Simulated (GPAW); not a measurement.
## Local fields in the sheet polarisability of SnO (honeycomb monolayer)

Wanted: the sheet polarisability of SnO (honeycomb monolayer), with cost.

Program: GPAW 26.7.0. Level of theory: LDA and many-body steps on it, plane waves. Results are calculated unless marked as measured.

## 1. Starting point

The cell holds 2 atoms: 1 Sn and 1 O. Its edges and angles: a = 3.227 Å, b = 3.227 Å, c = 11.400 Å, α = 90.0°, β = 90.0°, γ = 120.0°. Vacuum lies along c.

As a file:

```cif
data_structure
_symmetry_space_group_name_H-M 'P 1'
_symmetry_Int_Tables_number 1
_cell_length_a 3.2274
_cell_length_b 3.2274
_cell_length_c 11.4000
_cell_angle_alpha 90.000
_cell_angle_beta 90.000
_cell_angle_gamma 120.000
_cell_volume 102.84
loop_
_atom_site_label
_atom_site_type_symbol
_atom_site_fract_x
_atom_site_fract_y
_atom_site_fract_z
_atom_site_occupancy
Sn1 Sn 0.33333 0.66667 0.45518 1
O2 O 0.66667 0.33333 0.54483 1
```

The structure was relaxed with LDA. The runs that relaxed it are not among those shown.

## 2. Empty states on the mesh, 24×24×1 mesh, 136 bands

This step: GPAW 26.7.0; DFT, LDA, plane waves, PAW.

The sums over transitions need many empty states on a uniform mesh; this step solves for them.

File run.py:

```python
import json
import numpy as np
from gpaw.mpi import world
from gpaw import GPAW

calc = GPAW('gs.gpw').fixed_density(kpts={'size': (24, 24, 1), 'gamma': True},
    nbands=158,
    convergence={'bands': 136},
    txt='nscf.txt')
calc.write('full.gpw', mode='all')
res = {}
kpts = calc.get_ibz_k_points()
res['kpts'] = kpts
res['eigenvalues'] = [calc.get_eigenvalues(kpt=k) for k in range(len(kpts))]
res['n_electrons'] = calc.get_number_of_electrons()

if world.rank == 0:
    with open('result.json', 'w') as f:
        json.dump(res, f, default=lambda x: x.tolist())
```

The run is started by

```console
$ mpirun -n 4 gpaw python run.py
```

Numbers of over 12 decimals in the logs are rounded to 6 here.

Output:

```text
Diagonalizing LCAO Hamiltonian
Converting LCAO to pw mode
convergence criteria:
- Maximum integral of absolute [eigenst]ate change: 4e-08 eV^2 / valence electron
maximum number of iterations: 100

SCF iterations
|iter     |     time |      energy | eigst |  dens |
|iter:   1|  |             | +4.45 |       |
|iter:   2|  |             | +3.22 |       |
|iter:   3|  |             | +2.12 |       |
[...]
|iter:  14|  |             | -6.91 |       |
|iter:  15|  |             | -7.34 |       |
|iter:  16|  |             | -7.74c|       |
SCF steps: 16
  __  _  _
 | _ |_)|_||  |
 |__||  | ||/\| - 26.7.0

Input parameters:
  mode=PW(ecut=600.0),
  convergence={'bands': 136},
  gpts=array([20, 20, 70]),
  kpts=MonkhorstPack(size=(24, 24, 1), gamma=True),
  maxiter=100,
  nbands=158,
  occupations=Occupations(name='fermi-dirac', width=0.001, fixmagmom=False),
  parallel={},
  xc=XC(name='LDA')
# Writing to full.gpw (mode='all')
  [... matrices ...]

timing:  # [seconds]
  Total: 0.162  # ━━━━━━━━━━━━━━━━━━━━━━━━━━━━━━━━━━━━━━━━━━━━━━━━━━━━━━━━━━━
```

Wall time 4.2 min (4 MPI ranks of Arm Neoverse V1, shared host); peak memory 1.4 GiB.

Numbers from this step:

```yaml
gap: 1.476 eV
k_of_the_valence_top: 0.3333, 0.3333, 0
k_of_the_conduction_bottom: 0.5, 0.5, 0
least_direct_gap: 2.043 eV
k_points_computed: 61
lowest_point_of_the_top_converged_band_above_the_valence_top: 64.4703 eV
```

On this mesh the gap is 1.476 eV.

## 3. RPA response

The response function is computed on a frequency grid, with local fields up to the given cutoff.

This step: linear response, RPA, on LDA, plane waves, PAW.

File run.py:

```python
import json
import numpy as np
from gpaw.mpi import world
from gpaw.response.df import DielectricFunction

df = DielectricFunction('full.gpw',
    ecut=50,
    nbands=136,
    eta=0.2,
    frequencies={'type': 'nonlinear', 'domega0': 0.05, 'omega2': 10.0},
    intraband=False,
    truncation='2D',
    txt='df.txt')
res = {'optical': {}, 'eels': []}
for d in 'x':
    y0, y = df.get_polarizability(direction=d, xc='RPA', filename=None)
    res['optical'][d] = [y0.real, y0.imag, y.real, y.imag]
res['w'] = df.get_frequencies()
for q_c in [[0.0416666667, 0, 0], [0.25, 0, 0], [0.5, 0, 0], [0.75, 0, 0], [1.25, 0, 0]]:
    res['eels'].append(df.get_eels_spectrum(q_c=q_c, xc='RPA', filename=None))

if world.rank == 0:
    with open('result.json', 'w') as f:
        json.dump(res, f, default=lambda x: x.tolist())
```

The run is started by

```console
$ mpirun -n 4 gpaw python run.py
```

Output:

```text
Using integrator: PointIntegrator
NonLinearFrequencyDescriptor(from 0.000 to 90.317 eV, 382 points)
Nonperiodic BCs:  [False False  True]
Using integrator: PointIntegrator
NonLinearFrequencyDescriptor(from 0.000 to 90.317 eV, 382 points)
Nonperiodic BCs:  [False False  True]

Calculating chi0 body with:
    Ground state adapter containing:
    Number of spins: 1
    Number of kpoints: 576
    Number of irreducible kpoints: 61
    Number of completely occupied states: 10
    Number of partially occupied states: 10
    Occupied states memory: 4.2724609375 M / cpu

    Linear response parametrization:
    q_c: [0.0, 0.0, 0.0]
    Number of frequency points: 382
    Planewave cutoff: 50.0
    Number of bands: 136
    Number of planewaves: 79
    Broadening (eta): 0.2
    comm.size: 4
    kncomm.size: 4
    blockcomm.size: 1

    Memory estimate of potentially large arrays:
        chi0_wGG: 36.377899 M / cpu
Integrating chi0 body.

Symmetries of q_c:
    Direct symmetries (Uq -> q): 6
    Indirect symmetries (TUq -> q): 6
In total 12 allowed symmetries.

  [... matrices ...]
61 groups of equivalent kpoints. 89.409722% reduction.

Integral kind: spectral function

Calculating chi0 optical extensions with:
    Ground state adapter containing:
    Number of spins: 1
    Number of kpoints: 576
    Number of irreducible kpoints: 61
    Number of completely occupied states: 10
    Number of partially occupied states: 10
    Occupied states memory: 4.2724609375 M / cpu

    Linear response parametrization:
    Number of frequency points: 382
    Planewave cutoff: 50.0
    Number of bands: 136
    Number of planewaves: 79
    Broadening (eta): 0.2
Integrating chi0 head and wings.

Symmetries of q_c:
    Direct symmetries (Uq -> q): 6
    Indirect symmetries (TUq -> q): 6
In total 12 allowed symmetries.

  [... matrices ...]
61 groups of equivalent kpoints. 89.409722% reduction.

Integral kind: spectral function wings

Calculating chi0 body with:
    Ground state adapter containing:
    Number of spins: 1
    Number of kpoints: 576
    Number of irreducible kpoints: 61
    Number of completely occupied states: 10
    Number of partially occupied states: 10
    Occupied states memory: 4.2724609375 M / cpu

    Linear response parametrization:
    q_c: [0.0416666667, 0.0, 0.0]
    Number of frequency points: 382
    Planewave cutoff: 50.0
    Number of bands: 136
    Number of planewaves: 79
    Broadening (eta): 0.2
    comm.size: 4
    kncomm.size: 4
    blockcomm.size: 1

    Memory estimate of potentially large arrays:
        chi0_wGG: 36.377899 M / cpu
Integrating chi0 body.

Symmetries of q_c:
    Direct symmetries (Uq -> q): 2
    Indirect symmetries (TUq -> q): 0
In total 2 allowed symmetries.

  [... matrices ...]
300 groups of equivalent kpoints. 47.916667% reduction.

Integral kind: spectral function

[... 4 further calls ...]
```

The job ended after 3.2 min (4 MPI ranks; peak memory 1.7 GiB; 13 min of CPU time).

Numbers from this step:

* static polarisability of the sheet (Å): 2.632
* the same without local fields: 2.992

The static value is 2.63.

The Im polarisability of the sheet has structure finer than the step of the table below, so its rows give means over 2 eV, whole bins alone (the curve runs from 0 to 39.8 eV). Peaks (eV: height): xx, no local fields 2.4: 6.37, 5.8: 2.55; xx, local fields 2.4: 5.14, 5.8: 2.32.

RPA, broadening 0.2 eV. Table of Im polarisability of the sheet by photon energy; means over each step:

```csv
photon energy (eV),"xx, no local fields (Å)","xx, local fields (Å)"
2,2.70,2.24
4,1.39,1.37
6,2.14,1.99
8,1.08,0.993
10,0.939,0.893
12,0.522,0.516
14,0.306,0.292
16,0.207,0.201
18,0.161,0.158
20,0.118,0.112
22,0.121,0.113
24,0.122,0.111
26,0.123,0.111
28,0.114,0.105
30,0.0868,0.0840
32,0.0657,0.0669
34,0.0654,0.0652
36,0.0509,0.0532
38,0.0492,0.0486
```

## 4. RPA response, local-field cutoff (24×24×1 mesh, 136 bands, screening to 15 eV, broadening 0.2 eV)

Edit run.py of step 3 so:

```diff
@@ -6,3 +6,3 @@
 df = DielectricFunction('full.gpw',
-    ecut=50,
+    ecut=15,
     nbands=136,
@@ -18,3 +18,3 @@
 res['w'] = df.get_frequencies()
-for q_c in [[0.0416666667, 0, 0], [0.25, 0, 0], [0.5, 0, 0], [0.75, 0, 0], [1.25, 0, 0]]:
+for q_c in [[0.5, 0, 0]]:
     res['eels'].append(df.get_eels_spectrum(q_c=q_c, xc='RPA', filename=None))
```

The run is started by

```console
$ mpirun -n 4 gpaw python run.py
```

Output:

```text
Using integrator: PointIntegrator
NonLinearFrequencyDescriptor(from 0.000 to 90.317 eV, 382 points)
Nonperiodic BCs:  [False False  True]
Using integrator: PointIntegrator
NonLinearFrequencyDescriptor(from 0.000 to 90.317 eV, 382 points)
Nonperiodic BCs:  [False False  True]

Calculating chi0 body with:
    Ground state adapter containing:
    Number of spins: 1
    Number of kpoints: 576
    Number of irreducible kpoints: 61
    Number of completely occupied states: 10
    Number of partially occupied states: 10
    Occupied states memory: 4.2724609375 M / cpu

    Linear response parametrization:
    q_c: [0.0, 0.0, 0.0]
    Number of frequency points: 382
    Planewave cutoff: 15.0
    Number of bands: 136
    Number of planewaves: 7
    Broadening (eta): 0.2
    comm.size: 4
    kncomm.size: 4
    blockcomm.size: 1

    Memory estimate of potentially large arrays:
        chi0_wGG: 0.285614 M / cpu
Integrating chi0 body.

Symmetries of q_c:
    Direct symmetries (Uq -> q): 6
    Indirect symmetries (TUq -> q): 6
In total 12 allowed symmetries.

  [... matrices ...]
61 groups of equivalent kpoints. 89.409722% reduction.

Integral kind: spectral function

Calculating chi0 optical extensions with:
    Ground state adapter containing:
    Number of spins: 1
    Number of kpoints: 576
    Number of irreducible kpoints: 61
    Number of completely occupied states: 10
    Number of partially occupied states: 10
    Occupied states memory: 4.2724609375 M / cpu

    Linear response parametrization:
    Number of frequency points: 382
    Planewave cutoff: 15.0
    Number of bands: 136
    Number of planewaves: 7
    Broadening (eta): 0.2
Integrating chi0 head and wings.

Symmetries of q_c:
    Direct symmetries (Uq -> q): 6
    Indirect symmetries (TUq -> q): 6
In total 12 allowed symmetries.

  [... matrices ...]
61 groups of equivalent kpoints. 89.409722% reduction.

Integral kind: spectral function wings

Calculating chi0 body with:
    Ground state adapter containing:
    Number of spins: 1
    Number of kpoints: 576
    Number of irreducible kpoints: 61
    Number of completely occupied states: 10
    Number of partially occupied states: 10
    Occupied states memory: 4.2724609375 M / cpu

    Linear response parametrization:
    q_c: [0.5, 0.0, 0.0]
    Number of frequency points: 382
    Planewave cutoff: 15.0
    Number of bands: 136
    Number of planewaves: 12
    Broadening (eta): 0.2
    comm.size: 4
    kncomm.size: 4
    blockcomm.size: 1

    Memory estimate of potentially large arrays:
        chi0_wGG: 0.83935546875 M / cpu
Integrating chi0 body.

Symmetries of q_c:
    Direct symmetries (Uq -> q): 2
    Indirect symmetries (TUq -> q): 2
In total 4 allowed symmetries.

  [... matrices ...]
157 groups of equivalent kpoints. 72.743056% reduction.

Integral kind: spectral function
```

Wall time 42 s (4 MPI ranks); peak memory 1.3 GiB.

Numbers from this step:

```yaml
static_polarisability_of_the_sheet_a: 2.992
the_same_without_local_fields: 2.992
```

The static value is 2.99.

The Im polarisability of the sheet has structure finer than the step of the table below, so its rows give means over 1 eV, whole bins alone (the curve runs from 0 to 39.8 eV). Peaks (eV: height): xx, no local fields 2.4: 6.37, 5.8: 2.55; xx, local fields 2.4: 6.37, 5.8: 2.55.

RPA, broadening 0.2 eV. Im polarisability of the sheet against photon energy; means over each step:

```csv
photon energy (eV),"xx, no local fields (Å)","xx, local fields (Å)"
1,0.239,0.239
2,3.24,3.24
3,2.85,2.85
4,1.18,1.18
5,1.74,1.74
6,2.33,2.33
7,1.60,1.60
8,0.929,0.929
9,1.19,1.19
10,0.912,0.912
11,0.663,0.663
12,0.553,0.553
13,0.313,0.313
14,0.310,0.310
15,0.270,0.270
16,0.197,0.197
17,0.197,0.197
18,0.161,0.161
19,0.125,0.125
20,0.118,0.118
21,0.114,0.114
22,0.117,0.117
23,0.141,0.141
24,0.120,0.120
25,0.111,0.111
26,0.127,0.127
27,0.116,0.116
28,0.113,0.113
29,0.114,0.114
30,0.0858,0.0858
31,0.0664,0.0664
32,0.0658,0.0658
33,0.0678,0.0678
34,0.0670,0.0670
35,0.0561,0.0561
36,0.0510,0.0510
37,0.0466,0.0466
38,0.0491,0.0491
39,0.0518,0.0518
```

## 5. RPA response, fewer bands (24×24×1 mesh, 12 bands, screening to 50 eV, broadening 0.2 eV)

Edit run.py of step 4 so:

```diff
@@ -6,4 +6,4 @@
 df = DielectricFunction('full.gpw',
-    ecut=15,
-    nbands=136,
+    ecut=50,
+    nbands=12,
     eta=0.2,
@@ -18,3 +18,3 @@
 res['w'] = df.get_frequencies()
-for q_c in [[0.5, 0, 0]]:
+for q_c in []:
     res['eels'].append(df.get_eels_spectrum(q_c=q_c, xc='RPA', filename=None))
```

The run is started by

```console
$ mpirun -n 4 gpaw python run.py
```

Output:

```text
Using integrator: PointIntegrator
NonLinearFrequencyDescriptor(from 0.000 to 27.473 eV, 258 points)
Nonperiodic BCs:  [False False  True]
Using integrator: PointIntegrator
NonLinearFrequencyDescriptor(from 0.000 to 27.473 eV, 258 points)
Nonperiodic BCs:  [False False  True]

Calculating chi0 body with:
    Ground state adapter containing:
    Number of spins: 1
    Number of kpoints: 576
    Number of irreducible kpoints: 61
    Number of completely occupied states: 10
    Number of partially occupied states: 10
    Occupied states memory: 4.2724609375 M / cpu

    Linear response parametrization:
    q_c: [0.0, 0.0, 0.0]
    Number of frequency points: 258
    Planewave cutoff: 50.0
    Number of bands: 12
    Number of planewaves: 79
    Broadening (eta): 0.2
    comm.size: 4
    kncomm.size: 4
    blockcomm.size: 1

    Memory estimate of potentially large arrays:
        chi0_wGG: 24.569366 M / cpu
Integrating chi0 body.

Symmetries of q_c:
    Direct symmetries (Uq -> q): 6
    Indirect symmetries (TUq -> q): 6
In total 12 allowed symmetries.

  [... matrices ...]
61 groups of equivalent kpoints. 89.409722% reduction.

Integral kind: spectral function

Calculating chi0 optical extensions with:
    Ground state adapter containing:
    Number of spins: 1
    Number of kpoints: 576
    Number of irreducible kpoints: 61
    Number of completely occupied states: 10
    Number of partially occupied states: 10
    Occupied states memory: 4.2724609375 M / cpu

    Linear response parametrization:
    Number of frequency points: 258
    Planewave cutoff: 50.0
    Number of bands: 12
    Number of planewaves: 79
    Broadening (eta): 0.2
Integrating chi0 head and wings.

Symmetries of q_c:
    Direct symmetries (Uq -> q): 6
    Indirect symmetries (TUq -> q): 6
In total 12 allowed symmetries.

  [... matrices ...]
61 groups of equivalent kpoints. 89.409722% reduction.

Integral kind: spectral function wings
```

Elapsed: 5.2 s, on 4 MPI ranks; peak memory 1.3 GiB.

Numbers from this step:

```
static polarisability of the sheet (Å) : 2.400
the same without local fields          : 2.705
```

## 6. RPA response, scissors (24×24×1 mesh, 136 bands, screening to 50 eV, broadening 0.2 eV)

Edit run.py of step 5 so:

```diff
@@ -7,3 +7,3 @@
     ecut=50,
-    nbands=12,
+    nbands=136,
     eta=0.2,
@@ -12,2 +12,3 @@
     truncation='2D',
+    eshift=1.5,
     txt='df.txt')
```

The run is started by

```console
$ mpirun -n 4 gpaw python run.py
```

Output:

```text
Using integrator: PointIntegrator
NonLinearFrequencyDescriptor(from 0.000 to 90.317 eV, 382 points)
Nonperiodic BCs:  [False False  True]
Using integrator: PointIntegrator
NonLinearFrequencyDescriptor(from 0.000 to 90.317 eV, 382 points)
Nonperiodic BCs:  [False False  True]

Calculating chi0 body with:
    Ground state adapter containing:
    Number of spins: 1
    Number of kpoints: 576
    Number of irreducible kpoints: 61
    Number of completely occupied states: 10
    Number of partially occupied states: 10
    Occupied states memory: 4.2724609375 M / cpu

[...]
Number of spins: 1
    Number of kpoints: 576
    Number of irreducible kpoints: 61
    Number of completely occupied states: 10
    Number of partially occupied states: 10
    Occupied states memory: 4.2724609375 M / cpu

    Linear response parametrization:
    Number of frequency points: 382
    Planewave cutoff: 50.0
    Number of bands: 136
    Number of planewaves: 79
    Broadening (eta): 0.2
Integrating chi0 head and wings.

Symmetries of q_c:
    Direct symmetries (Uq -> q): 6
    Indirect symmetries (TUq -> q): 6
In total 12 allowed symmetries.

  [... matrices ...]
61 groups of equivalent kpoints. 89.409722% reduction.

Integral kind: spectral function wings
```

Elapsed: 22 s, on 4 MPI ranks; peak memory 1.6 GiB; 87 s of CPU time.

Numbers from this step:

| Property | Result |
| --- | --- |
| static polarisability of the sheet (Å) | 1.890 |
| the same without local fields | 2.094 |

The static value is 1.89.

The Im polarisability of the sheet has structure finer than the step of the table below, so its rows give means over 2 eV, whole bins alone (the curve runs from 0 to 39.8 eV). Peaks (eV: height): xx, no local fields 3.8: 6.16, 7.2: 2.55; xx, local fields 4.0: 5.24, 7.4: 2.31.

RPA, broadening 0.2 eV. Im polarisability of the sheet against photon energy; means over each step:

```csv
photon energy (eV),"xx, no local fields (Å)","xx, local fields (Å)"
2,0.170,0.137
4,3.07,2.68
6,1.47,1.40
8,1.97,1.87
10,1.06,0.970
12,0.787,0.766
14,0.434,0.438
16,0.291,0.282
18,0.197,0.191
20,0.144,0.143
22,0.116,0.110
24,0.129,0.120
26,0.116,0.105
28,0.122,0.112
30,0.113,0.106
32,0.0762,0.0748
34,0.0669,0.0688
36,0.0617,0.0623
38,0.0489,0.0519
```

## 7. RPA response, no empty band (24×24×1 mesh, 10 bands, screening to 30 eV, broadening 0.2 eV)

Edit run.py of step 6 so:

```diff
@@ -6,4 +6,4 @@
 df = DielectricFunction('full.gpw',
-    ecut=50,
-    nbands=136,
+    ecut=30,
+    nbands=10,
     eta=0.2,
@@ -12,3 +12,2 @@
     truncation='2D',
-    eshift=1.5,
     txt='df.txt')
```

The run is started by

```console
$ mpirun -n 4 gpaw python run.py
```

Output:

```text
Using integrator: PointIntegrator
NonLinearFrequencyDescriptor(from 0.000 to 21.420 eV, 228 points)
Nonperiodic BCs:  [False False  True]
Using integrator: PointIntegrator
NonLinearFrequencyDescriptor(from 0.000 to 21.420 eV, 228 points)
Nonperiodic BCs:  [False False  True]

Calculating chi0 body with:
    Ground state adapter containing:
    Number of spins: 1
    Number of kpoints: 576
    Number of irreducible kpoints: 61
    Number of completely occupied states: 10
    Number of partially occupied states: 10
    Occupied states memory: 4.2724609375 M / cpu

[...]
Number of spins: 1
    Number of kpoints: 576
    Number of irreducible kpoints: 61
    Number of completely occupied states: 10
    Number of partially occupied states: 10
    Occupied states memory: 4.2724609375 M / cpu

    Linear response parametrization:
    Number of frequency points: 228
    Planewave cutoff: 30.0
    Number of bands: 10
    Number of planewaves: 53
    Broadening (eta): 0.2
Integrating chi0 head and wings.

Symmetries of q_c:
    Direct symmetries (Uq -> q): 6
    Indirect symmetries (TUq -> q): 6
In total 12 allowed symmetries.

  [... matrices ...]
61 groups of equivalent kpoints. 89.409722% reduction.

Integral kind: spectral function wings
```

The job ended after 4.7 s (4 MPI ranks; peak memory 1.1 GiB).

This step gave:

- static polarisability of the sheet (Å): 0
- the same without local fields: 0

The run ended normally, though the input holds a fault or crude settings.

The fault put into this input: no empty band.

## 8. The runs together

Times are wall times on 4 MPI ranks of Arm Neoverse V1, shared host, good to a factor of about two.

The polarisability of a sheet is α = (ε − 1) L / 4π, with L the height of the cell, and does not depend on L.

```csv
run,static polarisability (Å),without local fields,time
RPA response,2.63,2.99,3.2 min
"RPA response, local-field cutoff (24×24×1 mesh, 136 bands, screening to 15 eV, broadening 0.2 eV)",2.99,2.99,42 s
"RPA response, fewer bands (24×24×1 mesh, 12 bands, screening to 50 eV, broadening 0.2 eV)",2.40,2.70,5.2 s
"RPA response, scissors (24×24×1 mesh, 136 bands, screening to 50 eV, broadening 0.2 eV)",1.89,2.09,22 s
```

## 9. Summary of results

| Property | Result |
| --- | --- |
| RPA response | static polarisability (Å) 2.63 |
| RPA response, local-field cutoff (24×24×1 mesh, 136 bands, screening to 15 eV, broadening 0.2 eV) | static polarisability (Å) 2.99 |
| RPA response, fewer bands (24×24×1 mesh, 12 bands, screening to 50 eV, broadening 0.2 eV) | static polarisability (Å) 2.40 |
| RPA response, scissors (24×24×1 mesh, 136 bands, screening to 50 eV, broadening 0.2 eV) | static polarisability (Å) 1.89 |

In the optical limit the electronic static polarisability (Å) is 2.63, against 2.99 without local fields. RPA response, local-field cutoff (24×24×1 mesh, 136 bands, screening to 15 eV, broadening 0.2 eV): static polarisability (Å) = 2.99. RPA response, fewer bands (24×24×1 mesh, 12 bands, screening to 50 eV, broadening 0.2 eV): static polarisability (Å) = 2.40. RPA response, scissors (24×24×1 mesh, 136 bands, screening to 50 eV, broadening 0.2 eV): static polarisability (Å) = 1.89. ε(0) converges slowly with a Γ-centred mesh, and this one is not shown settled. Unless a shift is named, the levels are those of the density functional, and only a kernel with a long-range part can bind an exciton.

[Paths, hosts, dates, memory and timing lines, banners, echoed tables and standing remarks are left out of the program output.]

[Logs are printed without paths, hosts, clocks, repeated set-up lines and the standing remarks that a program may print on its own settings, such as how far it seeks lower states.]

[Runs of the session that timed out or met a known fault of the program may be left out.]

[Hosts, paths, dates, database ids (printed as entryN), source tags and the programs' standing remarks are cut or masked in the printed files.]
